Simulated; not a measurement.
**Simulated STM of Cu(100)-c(2x2)-Pb, hollow site**

Wanted: filled- and empty-state images of Cu(100)-c(2x2)-Pb, hollow site.

Method: plane-wave DFT, LDA, built-in PAW, in the first sound run; inputs show where later runs differ.

## Step 1: Starting point

The cell holds 9 atoms: 8 Cu and 1 Pb. Its edges and angles: a = 3.610 Å, b = 3.610 Å, c = 24.601 Å, α = 90.0°, β = 90.0°, γ = 90.0°. Vacuum lies along c.

As a file:

```cif
data_structure
_symmetry_space_group_name_H-M 'P 1'
_symmetry_Int_Tables_number 1
_cell_length_a 3.6100
_cell_length_b 3.6100
_cell_length_c 24.6012
_cell_angle_alpha 90.000
_cell_angle_beta 90.000
_cell_angle_gamma 90.000
_cell_volume 320.61
loop_
_atom_site_label
_atom_site_type_symbol
_atom_site_fract_x
_atom_site_fract_y
_atom_site_fract_z
_atom_site_occupancy
Cu1 Cu 0.00000 0.50000 0.34551 1
Cu2 Cu 0.50000 0.00000 0.34551 1
Cu3 Cu 0.00000 0.00000 0.41888 1
Cu4 Cu 0.50000 0.50000 0.41888 1
Cu5 Cu 0.00000 0.50000 0.49225 1
Cu6 Cu 0.50000 0.00000 0.49225 1
Cu7 Cu 0.00000 0.00000 0.56562 1
Cu8 Cu 0.50000 0.50000 0.56562 1
Pb9 Pb 0.50000 0.00000 0.65449 1
```

## Step 2: Relaxation

The structure is relaxed first, because levels and dipoles at a surface follow the positions of the outer atoms.

Input file input.yaml:

```yaml
crystal:
  lattice:
    - [3.61, 0.0, 0.0]
    - [0.0, 3.61, 0.0]
    - [0.0, 0.0, 24.6012092764]
  atoms:
    - { symbol: Cu, position: [0.0, 0.5, 0.3455114708] }
    - { symbol: Cu, position: [0.5, 0.0, 0.3455114708] }
    - { symbol: Cu, position: [0.0, 0.0, 0.4188818478] }
    - { symbol: Cu, position: [0.5, 0.5, 0.4188818478] }
    - { symbol: Cu, position: [0.0, 0.5, 0.4922522248] }
    - { symbol: Cu, position: [0.5, 0.0, 0.4922522248] }
    - { symbol: Cu, position: [0.0, 0.0, 0.5656226019] }
    - { symbol: Cu, position: [0.5, 0.5, 0.5656226019] }
    - { symbol: Pb, position: [0.5, 0.0, 0.6544885292] }
kpoints:
  mp_grid: { grid: [8, 8, 1] }
hamiltonian:
  xc: lda
scf:
  occupations: { method: fermi_dirac, width: 0.1 }
  convergence: { dr2_threshold: 1.0e-08 }
efield:
  axis: 3
  dipole_correction: true
  ramp_position: 0.97
  ramp_width: 0.06
relax:
  f_tol: 0.015
  max_steps: 90
  constraints: [{ sites: [0, 1, 2, 3] }]
output:
  write_potential: true
  write_density: true
  volumetric_format: npy
```

Launch:

```sh
> dft run input.yaml --threads 4 --pin off --max-ram 6144MiB --backend cpu --events-out ev --progress --plain --runs-dir out
```

Numbers of over 12 decimals in the logs are rounded to 6 here.

Log:

```text
Engine: dft, aarch64-unknown-linux-gnu
Pseudopotentials: kind: paw
Pseudopotential: Cu, paw, valence charge 19, recommended cutoff 420 eV (normal), Cu.paw
Pseudopotential: Pb, paw, valence charge 14, recommended cutoff 420 eV (normal), Pb.paw
Functional definition: SPW92
  exchange = slater_x
  correlation = pw_c
Crystal: 9 atoms, lattice volume = 320.605 Å³
Basis set: ecut = 420 eV, 6219 PW (Γ)
Bands: 100, of which v1, the nominal top of the filled ones, is band 83 counted from 1 (82 counted from 0)
Symmetry: 8 space group operations
Space group: P4mm (ITA 99), of the structure as read, at distance tolerance 6.8e-5 Å
k-points: 15 of 64
Non-local potential: Cu, projectors of the file, l = 0: 3, l = 1: 2, l = 2: 3, l = 3: 1
Non-local potential: Pb, projectors of the file, l = 0: 2, l = 1: 2, l = 2: 2, l = 3: 2
PAW form: soft (Blöchl's): semilocal exchange-correlation on the pseudo side does not see the compensation charge
PAW frozen core: Cu, regenerated for the run's functional, and the local potential with it (the file was generated under x = pbe(κ = 0.804, μ = 0.219515), c = pbe(β = 0.066725))
PAW frozen core: Pb, regenerated for the run's functional, and the local potential with it (the file was generated under x = pbe(κ = 0.804, μ = 0.219515), c = pbe(β = 0.066725))
PAW one-centre angular grid: Cu, 590 points (default); XC on 64 Gauss nodes
PAW one-centre angular grid: Pb, 590 points (default); XC on 64 Gauss nodes
Initial density: superposition of atomic densities (neutral atoms: chi_scale 0, normalization atom), corrected by the library's trained network
Initial wavefunctions: pseudopotential atomic-orbital guess
Functional: x = slater, c = lda
SCF iter   1: F=—  HF=-64045.382771 eV  |F-HF|=—  |Δ(HF+E_count)|=         —  Δρ=1.19e-2  dr2=5.30e-1  ethr=1.77e-3  p=0.015 e·Å  D=8.50e-3 V/Å  ΔV_dip=-0.21 eV  dr2_dipole=1.94e-1  V_vac-E_F(+/−)=4.49/4.70 eV  ⟨swp⟩=8.7  Hψ=6678  notcnv=0  defer=53
efield: sawtooth ramp at fractional position 0.9700 (set: `efield.ramp_position`, or a place that a band, a saddle search or an elastic batch's reference lends), width 0.0600; the density the first Hamiltonian is built on has a dipole p = 0.015 e·Å; the dipole correction subtracts the counter field D = 8.50e-3 V/Å, which shifts the + side's vacuum level by -0.21 eV against the − side's; the planar-averaged density in the ramp window peaks in size at 3.8e-5 e/Å³
preconditioner: auto → LDOS  [metal: Δε(μ)=0.052 eV  Ē_g=9.186 eV  σ=0.100 eV  W_gap=0.13  n_scr=70 (ndim 8)  ℏωp=20.9 eV  f_vac=0.573  D(μ)=3.84/eV (n_scr^D=10)  β→1.0]
SCF iter   2: F=—  HF=-64045.851784 eV  |F-HF|=—  |Δ(HF+E_count)|=   4.69e-1  Δρ=3.38e-2  dr2=1.98e0  ethr=3.19e-4  p=0.042 e·Å  D=2.37e-2 V/Å  ΔV_dip=-0.58 eV  dr2_dipole=4.39e-3  V_vac-E_F(+/−)=4.37/4.96 eV  ⟨swp⟩=2.9  Hψ=3486  notcnv=0  defer=115  recentre
SCF iter   3: F=—  HF=-64045.328769 eV  |F-HF|=—  |Δ(HF+E_count)|=   5.23e-1  Δρ=4.66e-3  dr2=5.22e-2  ethr=3.19e-4  p=0.031 e·Å  D=1.76e-2 V/Å  ΔV_dip=-0.43 eV  dr2_dipole=1.25e-2  V_vac-E_F(+/−)=4.37/4.80 eV  ⟨swp⟩=2.3  Hψ=3124  notcnv=0  defer=116
SCF iter   4: F=—  HF=-64045.319293 eV  |F-HF|=—  |Δ(HF+E_count)|=   9.48e-3  Δρ=1.16e-3  dr2=3.74e-3  ethr=3.14e-5  p=0.038 e·Å  D=2.14e-2 V/Å  ΔV_dip=-0.53 eV  dr2_dipole=6.95e-4  V_vac-E_F(+/−)=4.32/4.85 eV  ⟨swp⟩=2.4  Hψ=2300  notcnv=0  defer=116
SCF iter   5: F=—  HF=-64045.318787 eV  |F-HF|=—  |Δ(HF+E_count)|=   5.07e-4  Δρ=3.93e-4  dr2=5.09e-4  ethr=2.25e-6  p=0.039 e·Å  D=2.20e-2 V/Å  ΔV_dip=-0.54 eV  dr2_dipole=3.46e-6  V_vac-E_F(+/−)=4.31/4.85 eV  ⟨swp⟩=2.3  Hψ=2169  notcnv=0  defer=116
SCF iter   6: F=—  HF=-64045.318787 eV  |F-HF|=—  |Δ(HF+E_count)|=   1.10e-7  Δρ=2.24e-4  dr2=1.91e-4  ethr=3.07e-7  p=0.040 e·Å  D=2.25e-2 V/Å  ΔV_dip=-0.55 eV  dr2_dipole=6.30e-6  V_vac-E_F(+/−)=4.31/4.86 eV  ⟨swp⟩=2.2  Hψ=2050  notcnv=0  defer=116
SCF iter   7: F=—  HF=-64045.318755 eV  |F-HF|=—  |Δ(HF+E_count)|=   3.17e-5  Δρ=8.58e-5  dr2=4.07e-5  ethr=1.15e-7  p=0.040 e·Å  D=2.27e-2 V/Å  ΔV_dip=-0.56 eV  dr2_dipole=1.17e-6  V_vac-E_F(+/−)=4.31/4.87 eV  ⟨swp⟩=2.1  Hψ=1833  notcnv=0  defer=116
SCF iter   8: F=—  HF=-64045.318734 eV  |F-HF|=—  |Δ(HF+E_count)|=   2.06e-5  Δρ=3.53e-5  dr2=4.27e-6  ethr=2.45e-8  p=0.041 e·Å  D=2.30e-2 V/Å  ΔV_dip=-0.57 eV  dr2_dipole=2.51e-7  V_vac-E_F(+/−)=4.31/4.87 eV  ⟨swp⟩=2.0  Hψ=2024  notcnv=0  defer=116
SCF iter   9: F=—  HF=-64045.318363 eV  |F-HF|=—  |Δ(HF+E_count)|=   3.71e-4  Δρ=2.18e-5  dr2=1.04e-6  ethr=2.57e-9  p=0.041 e·Å  D=2.30e-2 V/Å  ΔV_dip=-0.57 eV  dr2_dipole=2.89e-8  V_vac-E_F(+/−)=4.31/4.87 eV  ⟨swp⟩=2.0  Hψ=2217  notcnv=0  defer=116
SCF iter  10: F=—  HF=-64045.318364 eV  |F-HF|=—  |Δ(HF+E_count)|=   4.77e-7  Δρ=9.27e-6  dr2=2.52e-7  ethr=6.24e-10  p=0.041 e·Å  D=2.31e-2 V/Å  ΔV_dip=-0.57 eV  dr2_dipole=6.67e-8  V_vac-E_F(+/−)=4.31/4.87 eV  ⟨swp⟩=2.0  Hψ=2032  notcnv=0  defer=116
SCF iter  11: F=—  HF=-64045.318364 eV  |F-HF|=—  |Δ(HF+E_count)|=   3.67e-7  Δρ=3.55e-6  dr2=4.06e-8  ethr=1.52e-10  p=0.041 e·Å  D=2.31e-2 V/Å  ΔV_dip=-0.57 eV  dr2_dipole=3.15e-9  V_vac-E_F(+/−)=4.31/4.87 eV  ⟨swp⟩=2.0  Hψ=2058  notcnv=0  defer=116
SCF iter  12: F=—  HF=-64045.318364 eV  |F-HF|=—  |Δ(HF+E_count)|=   7.12e-8  Δρ=1.88e-6  dr2=1.17e-8  ethr=6.02e-12  p=0.041 e·Å  D=2.31e-2 V/Å  ΔV_dip=-0.57 eV  dr2_dipole=1.24e-9  V_vac-E_F(+/−)=4.31/4.87 eV  ⟨swp⟩=9.5  Hψ=10189  notcnv=0
SCF iter  13: F=-64045.318364 eV  HF=-64045.318364 eV  |F-HF|=5.28e-9  |Δ(HF+E_count)|=   1.24e-8  Δρ=5.93e-7  dr2=1.79e-9  ethr=6.02e-12  p=0.041 e·Å  D=2.31e-2 V/Å  ΔV_dip=-0.57 eV  dr2_dipole=2.32e-12  V_vac-E_F(+/−)=4.31/4.87 eV  ⟨swp⟩=8.5  Hψ=9096  notcnv=0
SCF 1 converged in 13 iterations: F = -64045.318364 eV  dr2 = 1.79e-9
  greatest PAW one-centre occupation: 1.000 electrons in one spin orbital (limit 2), on the Cu atom at site 0 (counted from 0), in its partial waves of l = 0
relax step   1: F+E_penalty+E_count = -64045.31836438 eV  Δ(F+E_penalty+E_count) = +0.000e0 eV  max|allowed force component| = 5.487e-1 eV/Å  Δτ_max = 0.0000 Å  (13 SCF iters, accepted)
Initial density: handed on by an earlier stage of this run
Initial wavefunctions: those handed on with the density
iter 1 solved again at ethr=7.25e-5 eV; its pass at ethr=3.10e-3 eV (dr2=1.20e-1 eV) is discarded
SCF iter   1: F=—  HF=-64045.473511 eV  |F-HF|=—  |Δ(HF+E_count)|=         —  Δρ=8.05e-3  dr2=1.19e-1  ethr=7.25e-5  p=0.041 e·Å  D=2.31e-2 V/Å  ΔV_dip=-0.57 eV  dr2_dipole=3.14e-4  V_vac-E_F(+/−)=4.29/4.86 eV  ⟨swp⟩=2.0  Hψ=6510  notcnv=0  defer=87
[...]
SCF iter  12: F=—  HF=-64045.477519 eV  |F-HF|=—  |Δ(HF+E_count)|=   5.47e-7  Δρ=1.93e-6  dr2=1.27e-8  ethr=9.82e-11  p=0.039 e·Å  D=2.18e-2 V/Å  ΔV_dip=-0.54 eV  dr2_dipole=1.48e-9  V_vac-E_F(+/−)=4.35/4.88 eV  ⟨swp⟩=2.0  Hψ=2111  notcnv=0  defer=111
SCF iter  13: F=-64045.477519 eV  HF=-64045.477519 eV  |F-HF|=3.15e-9  |Δ(HF+E_count)|=   2.68e-8  Δρ=1.09e-6  dr2=4.00e-9  ethr=6.02e-12  p=0.039 e·Å  D=2.18e-2 V/Å  ΔV_dip=-0.54 eV  dr2_dipole=4.39e-10  V_vac-E_F(+/−)=4.35/4.88 eV  ⟨swp⟩=9.2  Hψ=10053  notcnv=0
SCF 3 converged in 13 iterations: F = -64045.477519 eV  dr2 = 4.00e-9
relax step   3: F+E_penalty+E_count = -64045.47751868 eV  Δ(F+E_penalty+E_count) = -5.214e-2 eV  max|allowed force component| = 4.500e-2 eV/Å  Δτ_max = 0.1701 Å  (13 SCF iters, accepted)
SCF iter   1: F=—  HF=-64045.478972 eV  |F-HF|=—  |Δ(HF+E_count)|=         —  Δρ=8.39e-4  dr2=1.19e-3  ethr=1.71e-5  p=0.039 e·Å  D=2.18e-2 V/Å  ΔV_dip=-0.54 eV  dr2_dipole=1.20e-7  V_vac-E_F(+/−)=4.35/4.88 eV  ⟨swp⟩=3.3  Hψ=3190  notcnv=0  defer=113
efield: sawtooth ramp at fractional position 0.9700 (set: `efield.ramp_position`, or a place that a band, a saddle search or an elastic batch's reference lends), width 0.0600; the density the first Hamiltonian is built on has a dipole p = 0.039 e·Å; the dipole correction subtracts the counter field D = 2.18e-2 V/Å, which shifts the + side's vacuum level by -0.54 eV against the − side's; the planar-averaged density in the ramp window peaks in size at 7.4e-6 e/Å³
preconditioner: auto → LDOS  [metal: Δε(μ)=0.033 eV  Ē_g=9.484 eV  σ=0.100 eV  W_gap=0.08  n_scr=70 (ndim 8)  ℏωp=20.9 eV  f_vac=0.588  D(μ)=3.25/eV (n_scr^D=10)  β→1.0]
SCF iter   2: F=—  HF=-64045.478497 eV  |F-HF|=—  |Δ(HF+E_count)|=   4.76e-4  Δρ=4.57e-4  dr2=8.36e-4  ethr=7.14e-7  p=0.039 e·Å  D=2.19e-2 V/Å  ΔV_dip=-0.54 eV  dr2_dipole=1.25e-4  V_vac-E_F(+/−)=4.34/4.88 eV  ⟨swp⟩=2.3  Hψ=2866  notcnv=0  defer=113
SCF iter   3: F=—  HF=-64045.478411 eV  |F-HF|=—  |Δ(HF+E_count)|=   8.58e-5  Δρ=4.60e-4  dr2=4.17e-4  ethr=5.04e-7  p=0.039 e·Å  D=2.19e-2 V/Å  ΔV_dip=-0.54 eV  dr2_dipole=8.43e-6  V_vac-E_F(+/−)=4.34/4.88 eV  ⟨swp⟩=2.0  Hψ=2590  notcnv=0  defer=113
SCF iter   4: F=—  HF=-64045.478340 eV  |F-HF|=—  |Δ(HF+E_count)|=   7.10e-5  Δρ=4.60e-5  dr2=8.06e-6  ethr=2.51e-7  p=0.039 e·Å  D=2.19e-2 V/Å  ΔV_dip=-0.54 eV  dr2_dipole=1.47e-6  V_vac-E_F(+/−)=4.34/4.88 eV  ⟨swp⟩=2.3  Hψ=2328  notcnv=0  defer=113
SCF iter   5: F=—  HF=-64045.477967 eV  |F-HF|=—  |Δ(HF+E_count)|=   3.73e-4  Δρ=5.81e-5  dr2=6.57e-6  ethr=4.85e-9  p=0.039 e·Å  D=2.19e-2 V/Å  ΔV_dip=-0.54 eV  dr2_dipole=1.81e-7  V_vac-E_F(+/−)=4.34/4.88 eV  ⟨swp⟩=3.0  Hψ=3300  notcnv=0  defer=113
SCF iter   6: F=—  HF=-64045.477966 eV  |F-HF|=—  |Δ(HF+E_count)|=   1.19e-6  Δρ=1.55e-5  dr2=6.02e-7  ethr=3.96e-9  p=0.039 e·Å  D=2.19e-2 V/Å  ΔV_dip=-0.54 eV  dr2_dipole=5.78e-8  V_vac-E_F(+/−)=4.34/4.88 eV  ⟨swp⟩=2.0  Hψ=1953  notcnv=0  defer=113
SCF iter   7: F=—  HF=-64045.477966 eV  |F-HF|=—  |Δ(HF+E_count)|=   2.56e-7  Δρ=4.42e-6  dr2=5.01e-8  ethr=3.63e-10  p=0.039 e·Å  D=2.19e-2 V/Å  ΔV_dip=-0.54 eV  dr2_dipole=1.11e-9  V_vac-E_F(+/−)=4.34/4.88 eV  ⟨swp⟩=2.2  Hψ=2458  notcnv=0  defer=113
SCF iter   8: F=—  HF=-64045.477966 eV  |F-HF|=—  |Δ(HF+E_count)|=   7.53e-8  Δρ=2.60e-6  dr2=1.93e-8  ethr=6.02e-12  p=0.039 e·Å  D=2.20e-2 V/Å  ΔV_dip=-0.54 eV  dr2_dipole=1.55e-10  V_vac-E_F(+/−)=4.34/4.88 eV  ⟨swp⟩=10.2  Hψ=10697  notcnv=0
SCF iter   9: F=-64045.477966 eV  HF=-64045.477966 eV  |F-HF|=1.36e-9  |Δ(HF+E_count)|=   3.79e-8  Δρ=9.86e-7  dr2=2.89e-9  ethr=6.02e-12  p=0.039 e·Å  D=2.20e-2 V/Å  ΔV_dip=-0.54 eV  dr2_dipole=3.47e-11  V_vac-E_F(+/−)=4.34/4.88 eV  ⟨swp⟩=9.1  Hψ=9795  notcnv=0
SCF 4 converged in 9 iterations: F = -64045.477966 eV  dr2 = 2.89e-9
relax step   4: F+E_penalty+E_count = -64045.47796608 eV  Δ(F+E_penalty+E_count) = -4.474e-4 eV  max|allowed force component| = 7.395e-3 eV/Å  Δτ_max = 0.0185 Å  (9 SCF iters, accepted)
NSCF: frozen V_eff on 15 k-points
the band table was solved once a step of the walk had ended and its energy, with any forces and stress, was formed, with the checks that follow a solve (7478 applications of the Hamiltonian). They found nothing against the state; the energy, forces and stress were not computed again (output.eigenvalues in the input reference)
WARN: The output density's exchange-correlation potential varies sharply where the density is thin. Do not read a vacuum level from v_tot or v_xc, or from such a field of the output density. On a cell that repeats whose density bears no net charge and no dipole along the vacuum's axis use v_es (v_loc + v_h of the components); under efield.dipole_correction with no amplitude use v_es + v_field, which holds any externa [...]
SCF converged after 9 iterations
Free energy (F): -64045.477966 eV
Harris-Foulkes:  -64045.477966 eV  (|F-HF|=1.36e-9)
Internal energy: -64045.373002 eV  (E = F + TS)
E sigma→0 (E₀):  -64045.425484 eV
Entropy (-TS):   -0.104964 eV (-11.663 meV/atom)
Fermi energy:    3.029790 eV
Dipole field:    D = 0.021964 V/Å  (p = 0.038916 e·Å, saw-weighted, corrected)
Work function:   Φ+ = 4.3424 eV   Φ− = 4.8828 eV
Levels:          The Fermi level and band energies are counted from a zero that moves with the ramp; work functions are not
--- Per-component energies (eV) ---
  E_band       = -5087.696859
  E_kinetic    = 2695.901025
  E_local      = -399581.228804  (includes V_loc(G=0)·N_el)
  E_nonlocal   = 3513.035868
  E_hartree    = 196650.632457
  E_xc         = -929.684961
  E_vxc        = -1055.113598  (∫ρ·V_xc dr)
  E_paw        = -22854.830001  (= ΣΔE_a)
  E_vpaw       = -3964.452847  (= ΣTr[D̂ρ^β])
  E_aug_tail   = 0.001788  (compensation charges beyond the density's cutoff)
  E_efield     = 0.000427  (sawtooth field / dipole correction)
  E_vefield    = 2.886614  (∫n·V_field dr)
  E_ewald      = 156457.279631
  E_core_change = 3.519567  (= ΣΔE_core)
  E_smearing   = -0.104964  (= −TS)
  E_closure    = -0.000000  (closes the sum)
  Σ components = -64045.477966   (vs F -64045.477966, Δ=0.00e0)
--- Forces (eV/Å), atoms counted from 1 ---
  atom   1  Cu     0.00000000    -0.00000000     0.63066974
  atom   2  Cu     0.00000000    -0.00000000     0.68919773
  atom   3  Cu    -0.00000000     0.00000000    -0.66116960
  atom   4  Cu    -0.00000000     0.00000000    -0.66116960
  atom   5  Cu    -0.00000000     0.00000000    -0.00162164
  atom   6  Cu     0.00000000     0.00000000     0.00608684
  atom   7  Cu    -0.00000000    -0.00000000     0.00283687
  atom   8  Cu     0.00000000    -0.00000000     0.00283687
  atom   9  Pb    -0.00000000     0.00000000    -0.00739519
  max |Σ_I F_I| component: 2.72e-4 eV/Å
--- Band table (eV; the first three rows and the last of 15) ---
  k-point 0: bands = [... 79 lower, 1.4927, 1.8737, 2.1099, 3.9109, 4.7255, 4.7255, 6.5610, 6.5610, ... 13 higher]
  k-point 1: bands = [... 79 lower, 1.4635, 1.7427, 2.4374, 3.6153, 4.2816, 5.1328, 5.1336, 6.7352, ... 13 higher]
  k-point 2: bands = [... 79 lower, 1.5020, 1.5951, 1.9666, 3.1239, 3.2623, 4.7871, 5.1441, 6.1072, ... 13 higher]
  k-point 14: bands = [... 79 lower, 1.9578, 2.2430, 2.4006, 2.4006, 2.4354, 2.5924, 2.6113, 2.9076, ... 13 higher]
--- Relaxed structure (4 steps of the walk, 4 accepted, 0 SCFs on fresh bases) ---
  F+E_penalty+E_count = -64045.47796608 eV   max|allowed force component| = 7.395e-3 eV/Å
  atoms:
    - { symbol: Cu, position: [0.0, 0.5, 0.345511] }
    - { symbol: Cu, position: [0.5, 0.0, 0.345511] }
    - { symbol: Cu, position: [0.0, 0.0, 0.418882] }
    - { symbol: Cu, position: [0.5, 0.5, 0.418882] }
    - { symbol: Cu, position: [-7.016117083381228e-18, 0.5, 0.486953] }
    - { symbol: Cu, position: [0.5, 0.0, 0.487749] }
    - { symbol: Cu, position: [-1.2757120758202468e-17, 0.0, 0.555988] }
    - { symbol: Cu, position: [0.5, 0.5, 0.555988] }
    - { symbol: Pb, position: [0.5, 0.0, 0.640400] }
```

Wall time 58 s (4 threads of Arm Neoverse V2, shared host); peak memory 1.1 GiB.

Step by step:

```
step  energy less that of the first step (eV)  largest force component (eV/Å)
   1                                   0.0000                          0.5487
   2                                  -0.1070                          0.2964
   3                                  -0.1592                          0.0450
   4                                  -0.1596                          0.0074
```

Forces are held to the 8 operations that the run works with; a distortion that breaks them can't arise in this run.

The atoms that moved most (Å):

```
atom     dx     dy      dz  length
 Pb9  0.000  0.000  -0.347   0.347
 Cu7  0.000  0.000  -0.237   0.237
 Cu8  0.000  0.000  -0.237   0.237
 Cu5  0.000  0.000  -0.130   0.130
 Cu6  0.000  0.000  -0.111   0.111
```

This step gave:

```yaml
energy_at_zero_smearing: -64045.4255 eV
work_function_upper_face: 4.342 eV
work_function_lower_face: 4.883 eV
dipole_along_the_normal: 0.03892 e·Å
step_between_the_vacuum_levels: -0.5403 eV
```

The relaxation took 4 steps and lowered the energy by 0.16 eV; the largest force on the free atoms ends at 0.0074 eV/Å.

The work function of the upper face is 4.34 eV.

[end of part 1 of 3]

[Logs are printed without paths, hosts, clocks, repeated set-up lines and the standing remarks that a program may print on its own settings, such as how far it seeks lower states.]

[Hosts, paths, dates, database ids (printed as entryN), source tags and the programs' standing remarks are cut or masked in the printed files.]
